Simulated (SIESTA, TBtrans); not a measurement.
## 1 layer of Ta in Au(100), on the host's in-plane sites: electron transport, first of a series

Aim: the trend of the conductance over a series that starts from 1 layer of Ta in Au(100), on the host's in-plane sites. The current runs along the third cell vector; the first and last atoms are layers of the leads.

Main program and level: SIESTA 5.4.2 and TBtrans 5.4.2; PBE, numerical atomic orbitals (SZP), PseudoDojo norm-conserving files converted to PSML; Green functions with half-infinite leads, in the first sound run; inputs show where later runs differ.

Report form: the programs' logs are mostly left out.

**1. The structure**

The cell holds 14 atoms: 13 Au and 1 Ta. Cell: a = 2.949 Å, b = 2.949 Å, c = 29.209 Å, α = 90.0°, β = 90.0°, γ = 90.0°. Regions: left electrode layer, 4 atoms (4 Au); scattering region, 6 atoms (5 Au and 1 Ta); right electrode layer, 4 atoms (4 Au). The structure's axis is c.

As a file:

```xyz
14
Lattice="2.9486 0.0000 0.0000 0.0000 2.9486 0.0000 0.0000 0.0000 29.2095" Properties=species:S:1:pos:R:3 pbc="T T T"
Au    0.0000    0.0000    1.0425
Au    1.4743    1.4743    3.1275
Au    0.0000    0.0000    5.2125
Au    1.4743    1.4743    7.2975
Au    0.0000    0.0000    9.3825
Au    1.4743    1.4743   11.4675
Ta    0.0000    0.0000   13.5622
Au    1.4743    1.4743   15.6570
Au    0.0000    0.0000   17.7420
Au    1.4743    1.4743   19.8270
Au    0.0000    0.0000   21.9120
Au    1.4743    1.4743   23.9970
Au    0.0000    0.0000   26.0820
Au    1.4743    1.4743   28.1670
```

**2. One principal layer of the lead**

The half-infinite leads enter through self-energies, which come from the Hamiltonian of one bulk principal layer. This run also gives the lead's Fermi level, to which the junction is matched.

Input file ELEC.fdf:

```
SystemLabel ELEC
NumberOfAtoms 4
NumberOfSpecies 2
%block ChemicalSpeciesLabel
  1 79 Au
  2 73 Ta
%endblock ChemicalSpeciesLabel
LatticeConstant 1.0 Ang
%block LatticeVectors
  2.948635 0.000000 0.000000
  0.000000 2.948635 0.000000
  0.000000 0.000000 8.340000
%endblock LatticeVectors
AtomicCoordinatesFormat Ang
%block AtomicCoordinatesAndAtomicSpecies
  0.000000 0.000000 1.042500 1
  1.474318 1.474318 3.127500 1
  0.000000 0.000000 5.212500 1
  1.474318 1.474318 7.297500 1
%endblock AtomicCoordinatesAndAtomicSpecies
XC.Functional GGA
XC.Authors PBE
PAO.BasisSize SZP
PAO.EnergyShift 0.01 Ry
PAO.SplitNorm 0.15
Mesh.Cutoff 300 Ry
ElectronicTemperature 300 K
Spin non-polarized
MaxSCFIterations 200
SCF.MustConverge true
SCF.DM.Tolerance 0.0001
SCF.H.Tolerance 0.001 eV
SCF.Mixer.Method Pulay
SCF.Mixer.Weight 0.05
SCF.Mixer.History 10
WriteMullikenPop 1
%block kgrid.MonkhorstPack
  10 0 0 0.0
  0 10 0 0.0
  0 0 12 0.0
%endblock kgrid.MonkhorstPack
Diag.ParallelOverK true
TS.HS.Save true
TS.DE.Save true
```

The run is started by

```
OMP_NUM_THREADS=1 mpirun -n 4 siesta ELEC.fdf > s0.lead.out
```

Elapsed: 4.8 s, on 4 MPI ranks of Arm Neoverse V2, shared host; peak memory 0.65 GiB.

This step gave:

* free energy: -16124.0090 eV
* Fermi energy: -1.510 eV
* orbitals: 52
* largest coupling past the next principal layer: 0 eV

SIESTA lists orbital radii in bohr. The longest on the lead's atoms, 6.13 bohr, is 3.24 Å, so two such orbitals overlap up to 6.49 Å; the nearest atoms of layers two apart are 10.63 Å apart. The projectors of the pseudopotentials let the Hamiltonian reach a little farther than the overlap.

A principal layer may touch only the next one. The stored Hamiltonian has no element past the next layer.

**3. Self-consistent junction, 0 V, 14 atoms, case layers 1**

This step: PBE, numerical atomic orbitals (SZP), PseudoDojo norm-conserving files converted to PSML; periodic run of the junction (SIESTA 5.4.2).

The junction runs as a periodic cell, and its Hamiltonian is saved for the transmission.

Input file DEV.fdf:

```
SystemLabel DEV
NumberOfAtoms 14
NumberOfSpecies 2
%block ChemicalSpeciesLabel
  1 79 Au
  2 73 Ta
%endblock ChemicalSpeciesLabel
LatticeConstant 1.0 Ang
%block LatticeVectors
  2.948635 0.000000 0.000000
  0.000000 2.948635 0.000000
  0.000000 0.000000 29.209467
%endblock LatticeVectors
AtomicCoordinatesFormat Ang
%block AtomicCoordinatesAndAtomicSpecies
  0.000000 0.000000 1.042500 1
  1.474318 1.474318 3.127500 1
  0.000000 0.000000 5.212500 1
  1.474318 1.474318 7.297500 1
  0.000000 0.000000 9.382500 1
  1.474318 1.474318 11.467500 1
  0.000000 0.000000 13.562234 2
  1.474318 1.474318 15.656967 1
  0.000000 0.000000 17.741967 1
  1.474318 1.474318 19.826967 1
  0.000000 0.000000 21.911967 1
  1.474318 1.474318 23.996967 1
  0.000000 0.000000 26.081967 1
  1.474318 1.474318 28.166967 1
%endblock AtomicCoordinatesAndAtomicSpecies
XC.Functional GGA
XC.Authors PBE
PAO.BasisSize SZP
PAO.EnergyShift 0.01 Ry
PAO.SplitNorm 0.15
Mesh.Cutoff 300 Ry
ElectronicTemperature 300 K
Spin non-polarized
MaxSCFIterations 200
SCF.MustConverge true
SCF.DM.Tolerance 0.0001
SCF.H.Tolerance 0.001 eV
SCF.Mixer.Method Pulay
SCF.Mixer.Weight 0.05
SCF.Mixer.History 10
WriteMullikenPop 1
%block kgrid.MonkhorstPack
  10 0 0 0.0
  0 10 0 0.0
  0 0 2 0.0
%endblock kgrid.MonkhorstPack
%block TS.Elecs
  Left
  Right
%endblock TS.Elecs
%block TS.Elec.Left
  HS ELEC.TSHS
  DM-init bulk
  chemical-potential Left
  semi-inf-direction -A3
  electrode-position 1
  bulk true
  Eta 0.0001 eV
  Out-of-core true
  tbt.Out-of-core false
%endblock TS.Elec.Left
%block TS.Elec.Right
  HS ELEC.TSHS
  DM-init bulk
  chemical-potential Right
  semi-inf-direction +A3
  electrode-position end -1
  bulk true
  Eta 0.0001 eV
  Out-of-core true
  tbt.Out-of-core false
%endblock TS.Elec.Right
%block TS.ChemPots
  Left
  Right
%endblock TS.ChemPots
%block TS.ChemPot.Left
  mu V/2
  contour.eq
    begin
      C-Left
      T-Left
    end
%endblock TS.ChemPot.Left
%block TS.Contour.C-Left
  part circle
  from -130.0 eV + V/2 to -10 kT + V/2
  points 40
  method g-legendre
%endblock TS.Contour.C-Left
%block TS.Contour.T-Left
  part tail
  from prev to inf
  points 10
  method g-fermi
%endblock TS.Contour.T-Left
%block TS.ChemPot.Right
  mu -V/2
  contour.eq
    begin
      C-Right
      T-Right
    end
%endblock TS.ChemPot.Right
%block TS.Contour.C-Right
  part circle
  from -130.0 eV - V/2 to -10 kT - V/2
  points 40
  method g-legendre
%endblock TS.Contour.C-Right
%block TS.Contour.T-Right
  part tail
  from prev to inf
  points 10
  method g-fermi
%endblock TS.Contour.T-Right
TS.Elecs.Neglect.Principal true
TS.Contours.Eq.Pole 2.5 eV
%block TS.Contours.nEq
  neq
%endblock TS.Contours.nEq
%block TS.Contour.nEq.neq
  part line
  from -|V|/2 - 5 kT to |V|/2 + 5 kT
  delta 0.02 eV
  method mid-rule
%endblock TS.Contour.nEq.neq
Diag.ParallelOverK true
SaveElectrostaticPotential true
DM.UseSaveDM true
SolutionMethod diagon
TS.HS.Save true
```

The run is started by

```
OMP_NUM_THREADS=1 mpirun -n 4 siesta DEV.fdf > s0.scf0.out
```

Wall time 31 s (4 MPI ranks); peak memory 0.78 GiB.

Numbers from this step:

- free energy: -54173.7166 eV
- Fermi energy: -1.537 eV
- orbitals: 182
- lead step: -0.005971 eV

This run is periodic; the leads' self-energies come in only at the next step. Counted from each run's Fermi level, the end layer's on-site energies lie 0.0060 eV from those of the bulk electrode, a small step on average.

**4. Transmission at zero bias, 14 atoms, case layers 1**

This step: PBE, numerical atomic orbitals (SZP), PseudoDojo norm-conserving files converted to PSML; Hamiltonian of the periodic cell between leads' self-energies (TBtrans 5.4.2).

T(E) comes from the Green function of the saved Hamiltonian with both leads attached, energy by energy.

Input file TBT.fdf:

```
TS.Voltage 0 eV
TBT.HS DEV.TSHS
%block TBT.k
  18 0 0 0.0
  0 18 0 0.0
  0 0 1 0.0
%endblock TBT.k
%block TBT.Contour.line
  from -1.02 eV to 1.02 eV
  delta 0.04 eV
  method mid-rule
%endblock TBT.Contour.line
TBT.T.Bulk true
TBT.DOS.Gf true
TBT.T.Eig 0
TBT.Elecs.Eta 0.0001 eV
%include DEV.fdf
```

The run is started by

```
OMP_NUM_THREADS=1 mpirun -n 4 tbtrans TBT.fdf > s0.tbt0.out
```

It took 33 s on 4 MPI ranks; peak memory 0.17 GiB.

Numbers from this step:

```
transmission at the Fermi level : 0.4776
open channels of the lead       : 0.9287
conductance                     : 0.4849 G₀
conductance per area            : 4.32e14 S/m²
```

One spin. Table of transmission by energy, zero at the Fermi level:

| energy (eV) | transmission |
| --- | --- |
| -1.000 | 0.516 |
| -0.920 | 0.518 |
| -0.840 | 0.576 |
| -0.800 | 0.571 |
| -0.720 | 0.537 |
| -0.600 | 0.560 |
| -0.560 | 0.563 |
| -0.520 | 0.562 |
| -0.440 | 0.533 |
| -0.320 | 0.499 |
| -0.240 | 0.492 |
| -0.160 | 0.505 |
| -0.120 | 0.521 |
| -0.040 | 0.493 |
| 0.000 | 0.478 |
| 0.040 | 0.474 |
| 0.160 | 0.492 |
| 0.240 | 0.504 |
| 0.320 | 0.466 |
| 0.440 | 0.480 |
| 0.520 | 0.493 |
| 0.600 | 0.497 |
| 0.680 | 0.500 |
| 0.720 | 0.497 |
| 0.800 | 0.491 |
| 0.920 | 0.489 |
| 1.000 | 0.500 |

At the mean Fermi level; k in fractions of b1, b2. Transmission by k, the first 40 of 164 rows:

| k1 | k2 | weight | t |
| --- | --- | --- | --- |
| -0.4444 | 0 | 0.006173 | 0.7286 |
| -0.3889 | 0 | 0.006173 | 0.3661 |
| -0.3333 | 0 | 0.006173 | 0.1304 |
| -0.2778 | 0 | 0.006173 | 0.04874 |
| -0.2222 | 0 | 0.006173 | 0.7329 |
| -0.1667 | 0 | 0.006173 | 0.9558 |
| -0.1111 | 0 | 0.006173 | 0.4638 |
| -0.05556 | 0 | 0.006173 | 0.08698 |
| 0 | 0 | 0.003086 | 0.01522 |
| 0.5 | 0 | 0.003086 | 2.74e-12 |
| -0.4444 | 0.05556 | 0.006173 | 0.6695 |
| -0.3889 | 0.05556 | 0.006173 | 0.2226 |
| -0.3333 | 0.05556 | 0.006173 | 0.08657 |
| -0.2778 | 0.05556 | 0.006173 | 0.06735 |
| -0.2222 | 0.05556 | 0.006173 | 0.7752 |
| -0.1667 | 0.05556 | 0.006173 | 0.9392 |
| -0.1111 | 0.05556 | 0.006173 | 0.4998 |
| -0.05556 | 0.05556 | 0.006173 | 0.1744 |
| 0 | 0.05556 | 0.006173 | 0.08698 |
| 0.05556 | 0.05556 | 0.006173 | 0.1744 |
| 0.1111 | 0.05556 | 0.006173 | 0.4998 |
| 0.1667 | 0.05556 | 0.006173 | 0.9392 |
| 0.2222 | 0.05556 | 0.006173 | 0.7752 |
| 0.2778 | 0.05556 | 0.006173 | 0.06735 |
| 0.3333 | 0.05556 | 0.006173 | 0.08657 |
| 0.3889 | 0.05556 | 0.006173 | 0.2226 |
| 0.4444 | 0.05556 | 0.006173 | 0.6695 |
| 0.5 | 0.05556 | 0.006173 | 6.20e-12 |
| -0.4444 | 0.1111 | 0.006173 | 0.3858 |
| -0.3889 | 0.1111 | 0.006173 | 0.01143 |
| -0.3333 | 0.1111 | 0.006173 | 0.002998 |
| -0.2778 | 0.1111 | 0.006173 | 0.1503 |
| -0.2222 | 0.1111 | 0.006173 | 0.8607 |
| -0.1667 | 0.1111 | 0.006173 | 0.9187 |
| -0.1111 | 0.1111 | 0.006173 | 0.6456 |
| -0.05556 | 0.1111 | 0.006173 | 0.4998 |
| 0 | 0.1111 | 0.006173 | 0.4638 |
| 0.05556 | 0.1111 | 0.006173 | 0.4998 |
| 0.1111 | 0.1111 | 0.006173 | 0.6456 |
| 0.1667 | 0.1111 | 0.006173 | 0.9187 |

Mulliken DOS an atom, one spin over height of the atomic layer and energy from the Fermi level.

Ten even steps from '0' (0.10 states/eV) to '9' (1.10 states/eV), each cell a mean:
```
002000
003000
003000
002000
003000
003000
004000
009000
005000
003000
003000
016100
003000
003000
205000
004000
004000
002000
002000
004000
005000
003000
```
Columns: height of the atomic layer (Å) from 9.38 to 19.8; rows upwards: energy from the Fermi level (eV) from -1 to 1.

One spin. Table of open channels of the lead by energy, zero at the Fermi level:

| energy (eV) | open channels of the lead |
| --- | --- |
| -1.000 | 0.805 |
| -0.920 | 0.805 |
| -0.800 | 0.830 |
| -0.720 | 0.830 |
| -0.600 | 0.867 |
| -0.520 | 0.867 |
| -0.440 | 0.867 |
| -0.320 | 0.855 |
| -0.240 | 0.904 |
| -0.160 | 0.904 |
| -0.040 | 0.929 |
| 0.000 | 0.929 |
| 0.040 | 0.953 |
| 0.160 | 0.953 |
| 0.240 | 0.953 |
| 0.320 | 0.978 |
| 0.440 | 0.966 |
| 0.520 | 0.966 |
| 0.600 | 0.990 |
| 0.720 | 1.03 |
| 0.800 | 1.00 |
| 0.920 | 1.00 |
| 1.000 | 1.00 |

One spin; device region. Density of states, device against energy, zero at the Fermi level; read off at these points:

energy (eV), density of states, device (states/eV) and a bar from the least value:
```
   -1.000       1.02 ##
   -0.960       1.04 ###
   -0.880       1.19 ######
   -0.840       1.31 ########
   -0.800       1.13 #####
   -0.720       0.90 
   -0.680       0.94 #
   -0.640       0.95 #
   -0.560       0.96 #
   -0.520       1.06 ###
   -0.440       1.11 ####
   -0.400       1.12 ####
   -0.360       1.43 ##########
   -0.320       1.79 #################
   -0.280       1.25 #######
   -0.240       1.19 ######
   -0.200       1.09 ####
   -0.120       1.14 #####
   -0.080       1.09 ####
   -0.040       2.46 ##############################
    0.000       1.32 ########
    0.040       1.15 #####
    0.080       1.05 ###
    0.120       1.02 ##
    0.200       1.04 ###
    0.240       1.17 #####
    0.280       1.68 ###############
    0.320       2.33 ###########################
    0.360       1.13 ####
    0.400       1.30 ########
    0.440       1.21 ######
    0.520       1.14 #####
    0.560       1.09 ####
    0.640       1.05 ###
    0.680       1.12 ####
    0.720       1.15 #####
    0.800       1.06 ###
    0.840       1.08 ####
    0.880       1.10 ####
    0.960       0.99 ##
    1.000       0.98 ##
```

The conductance is 0.485 G0. By hand: With G0 = 2e²/h = 77.48 µS, G = 0.485 × 77.48 µS = 37.6 µS, a resistance of 26.6 kΩ a cell. Per area that is a resistance of 0.00231 Ω µm², or 1.12 fΩ m² once the contact resistance of the lead's 0.9366 channels (thermal mean) is taken off.

**5. The junction at zero bias, 14 atoms, case layers 2**

This step: PBE, numerical atomic orbitals (SZP), PseudoDojo norm-conserving files converted to PSML; periodic run of the junction (SIESTA 5.4.2).

System of this step: 2 layers of Ta in Au(100), on the host's in-plane sites. The cell holds 14 atoms: 12 Au and 2 Ta. Its edges and angles: a = 2.949 Å, b = 2.949 Å, c = 29.229 Å, α = 90.0°, β = 90.0°, γ = 90.0°. Regions: left electrode layer, 4 atoms (4 Au); scattering region, 6 atoms (4 Au and 2 Ta); right electrode layer, 4 atoms (4 Au). The structure's axis is c.

Changed here: layers 2.

Edit DEV.fdf of step 3 so:

```diff
@@ -11,3 +11,3 @@
   0.000000 2.948635 0.000000
-  0.000000 0.000000 29.209467
+  0.000000 0.000000 29.228934
 %endblock LatticeVectors
@@ -22,9 +22,9 @@
   0.000000 0.000000 13.562234 2
-  1.474318 1.474318 15.656967 1
-  0.000000 0.000000 17.741967 1
-  1.474318 1.474318 19.826967 1
-  0.000000 0.000000 21.911967 1
-  1.474318 1.474318 23.996967 1
-  0.000000 0.000000 26.081967 1
-  1.474318 1.474318 28.166967 1
+  1.474318 1.474318 15.666701 2
+  0.000000 0.000000 17.761434 1
+  1.474318 1.474318 19.846434 1
+  0.000000 0.000000 21.931434 1
+  1.474318 1.474318 24.016434 1
+  0.000000 0.000000 26.101434 1
+  1.474318 1.474318 28.186434 1
 %endblock AtomicCoordinatesAndAtomicSpecies
```

The run is started by

```
OMP_NUM_THREADS=1 mpirun -n 4 siesta DEV.fdf > s1.scf0.out
```

Run time: 30 s. Hardware: 4 MPI ranks; peak memory 0.79 GiB.

Counted from each run's Fermi level, the end layer's on-site energies lie 0.0034 eV from those of the bulk electrode, a small step on average. The largest force on an atom between the electrode layers is 1.1 eV/Å, so this geometry lies well off its minimum at this level.

**6. T(E) at 0 V, 14 atoms, case layers 2**

This step: PBE, numerical atomic orbitals (SZP), PseudoDojo norm-conserving files converted to PSML; Hamiltonian of the periodic cell between leads' self-energies (TBtrans 5.4.2).

TBT.fdf is that of step 4.

The run is started by

```
OMP_NUM_THREADS=1 mpirun -n 4 tbtrans TBT.fdf > s1.tbt0.out
```

Run time: 33 s. Hardware: 4 MPI ranks; peak memory 0.18 GiB.

One spin. Transmission against energy, zero at the Fermi level:

energy (eV), transmission and a bar from the least value:
```
   -1.000      0.385 #####
   -0.920      0.349 
   -0.800      0.383 #####
   -0.720      0.366 ###
   -0.600      0.357 #
   -0.520      0.376 ####
   -0.440      0.378 ####
   -0.320      0.383 #####
   -0.240      0.406 #########
   -0.160      0.434 #############
   -0.040      0.435 #############
    0.000      0.436 #############
    0.040      0.426 ############
    0.160      0.426 ############
    0.240      0.422 ###########
    0.320      0.409 #########
    0.440      0.430 ############
    0.520      0.409 #########
    0.600      0.416 ##########
    0.720      0.449 ###############
    0.800      0.467 ##################
    0.920      0.547 ##############################
    1.000      0.540 #############################
```

The conductance is 0.429 G0, 12 % under that of the case layers 1. Per area that is a resistance of 0.00262 Ω µm², or 1.42 fΩ m² once the contact resistance of the lead's 0.9366 channels (thermal mean) is taken off.

**7. The junction at zero bias, 16 atoms, case layers 3**

This step: PBE, numerical atomic orbitals (SZP), PseudoDojo norm-conserving files converted to PSML; periodic run of the junction (SIESTA 5.4.2).

System of this step: 3 layers of Ta in Au(100), on the host's in-plane sites. The cell holds 16 atoms: 13 Au and 3 Ta. Its edges and angles: a = 2.949 Å, b = 2.949 Å, c = 33.418 Å, α = 90.0°, β = 90.0°, γ = 90.0°. Regions: left electrode layer, 4 atoms (4 Au); scattering region, 8 atoms (5 Au and 3 Ta); right electrode layer, 4 atoms (4 Au). The structure's axis is c.

Changed here: layers 3.

Edit DEV.fdf of step 5 so:

```diff
@@ -1,3 +1,3 @@
 SystemLabel DEV
-NumberOfAtoms 14
+NumberOfAtoms 16
 NumberOfSpecies 2
@@ -11,3 +11,3 @@
   0.000000 2.948635 0.000000
-  0.000000 0.000000 29.228934
+  0.000000 0.000000 33.418401
 %endblock LatticeVectors
@@ -23,8 +23,10 @@
   1.474318 1.474318 15.666701 2
-  0.000000 0.000000 17.761434 1
-  1.474318 1.474318 19.846434 1
-  0.000000 0.000000 21.931434 1
-  1.474318 1.474318 24.016434 1
-  0.000000 0.000000 26.101434 1
-  1.474318 1.474318 28.186434 1
+  0.000000 0.000000 17.771168 2
+  1.474318 1.474318 19.865901 1
+  0.000000 0.000000 21.950901 1
+  1.474318 1.474318 24.035901 1
+  0.000000 0.000000 26.120901 1
+  1.474318 1.474318 28.205901 1
+  0.000000 0.000000 30.290901 1
+  1.474318 1.474318 32.375901 1
 %endblock AtomicCoordinatesAndAtomicSpecies
```

The run is started by

```
OMP_NUM_THREADS=1 mpirun -n 4 siesta DEV.fdf > s2.scf0.out
```

It took 42 s on 4 MPI ranks; peak memory 0.82 GiB.

Counted from each run's Fermi level, the end layer's on-site energies lie 0.0042 eV from those of the bulk electrode, a small step on average. The largest force on an atom between the electrode layers is 1.3 eV/Å, so this geometry lies well off its minimum at this level.

**8. Transmission at zero bias, 16 atoms, case layers 3**

This step: PBE, numerical atomic orbitals (SZP), PseudoDojo norm-conserving files converted to PSML; Hamiltonian of the periodic cell between leads' self-energies (TBtrans 5.4.2).

TBT.fdf is that of step 6.

The run is started by

```
OMP_NUM_THREADS=1 mpirun -n 4 tbtrans TBT.fdf > s2.tbt0.out
```

Run time: 34 s. Hardware: 4 MPI ranks; peak memory 0.19 GiB.

One spin. Table of transmission by energy, zero at the Fermi level:

| energy (eV) | transmission |
| --- | --- |
| -1.000 | 0.387 |
| -0.920 | 0.328 |
| -0.880 | 0.335 |
| -0.800 | 0.311 |
| -0.720 | 0.289 |
| -0.640 | 0.267 |
| -0.600 | 0.261 |
| -0.520 | 0.275 |
| -0.440 | 0.288 |
| -0.360 | 0.327 |
| -0.320 | 0.353 |
| -0.240 | 0.425 |
| -0.160 | 0.454 |
| -0.120 | 0.463 |
| -0.080 | 0.465 |
| -0.040 | 0.453 |
| 0.000 | 0.440 |
| 0.040 | 0.410 |
| 0.120 | 0.374 |
| 0.160 | 0.367 |
| 0.240 | 0.378 |
| 0.280 | 0.408 |
| 0.320 | 0.367 |
| 0.360 | 0.341 |
| 0.440 | 0.342 |
| 0.520 | 0.385 |
| 0.600 | 0.436 |
| 0.640 | 0.439 |
| 0.720 | 0.432 |
| 0.800 | 0.426 |
| 0.880 | 0.511 |
| 0.920 | 0.499 |
| 1.000 | 0.461 |

The conductance is 0.432 G0, 11 % under that of the case layers 1. Per area that is a resistance of 0.00259 Ω µm², or 1.40 fΩ m² once the contact resistance of the lead's 0.9366 channels (thermal mean) is taken off.

**9. Self-consistent junction, 0 V, 16 atoms, case layers 4**

This step: PBE, numerical atomic orbitals (SZP), PseudoDojo norm-conserving files converted to PSML; periodic run of the junction (SIESTA 5.4.2).

System of this step: 4 layers of Ta in Au(100), on the host's in-plane sites. The cell holds 16 atoms: 12 Au and 4 Ta. Cell: a = 2.949 Å, b = 2.949 Å, c = 33.438 Å, α = 90.0°, β = 90.0°, γ = 90.0°. Regions: left electrode layer, 4 atoms (4 Au); scattering region, 8 atoms (4 Au and 4 Ta); right electrode layer, 4 atoms (4 Au). The structure's axis is c.

Changed here: layers 4.

Edit DEV.fdf of step 7 so:

```diff
@@ -11,3 +11,3 @@
   0.000000 2.948635 0.000000
-  0.000000 0.000000 33.418401
+  0.000000 0.000000 33.437868
 %endblock LatticeVectors
@@ -24,9 +24,9 @@
   0.000000 0.000000 17.771168 2
-  1.474318 1.474318 19.865901 1
-  0.000000 0.000000 21.950901 1
-  1.474318 1.474318 24.035901 1
-  0.000000 0.000000 26.120901 1
-  1.474318 1.474318 28.205901 1
-  0.000000 0.000000 30.290901 1
-  1.474318 1.474318 32.375901 1
+  1.474318 1.474318 19.875635 2
+  0.000000 0.000000 21.970368 1
+  1.474318 1.474318 24.055368 1
+  0.000000 0.000000 26.140368 1
+  1.474318 1.474318 28.225368 1
+  0.000000 0.000000 30.310368 1
+  1.474318 1.474318 32.395368 1
 %endblock AtomicCoordinatesAndAtomicSpecies
```

The run is started by

```
OMP_NUM_THREADS=1 mpirun -n 4 siesta DEV.fdf > s3.scf0.out
```

Wall time 42 s (4 MPI ranks); peak memory 0.83 GiB.

Counted from each run's Fermi level, the end layer's on-site energies lie 0.010 eV from those of the bulk electrode, a small step on average. The largest force on an atom between the electrode layers is 1.0 eV/Å, so this geometry lies well off its minimum at this level.

(Part 1 of 2 ends here.)

[Logs are printed without paths, hosts, clocks, repeated set-up lines and the standing remarks that a program may print on its own settings, such as how far it seeks lower states.]

[Hosts, paths, dates, database ids (printed as entryN), source tags and the programs' standing remarks are cut or masked in the printed files.]
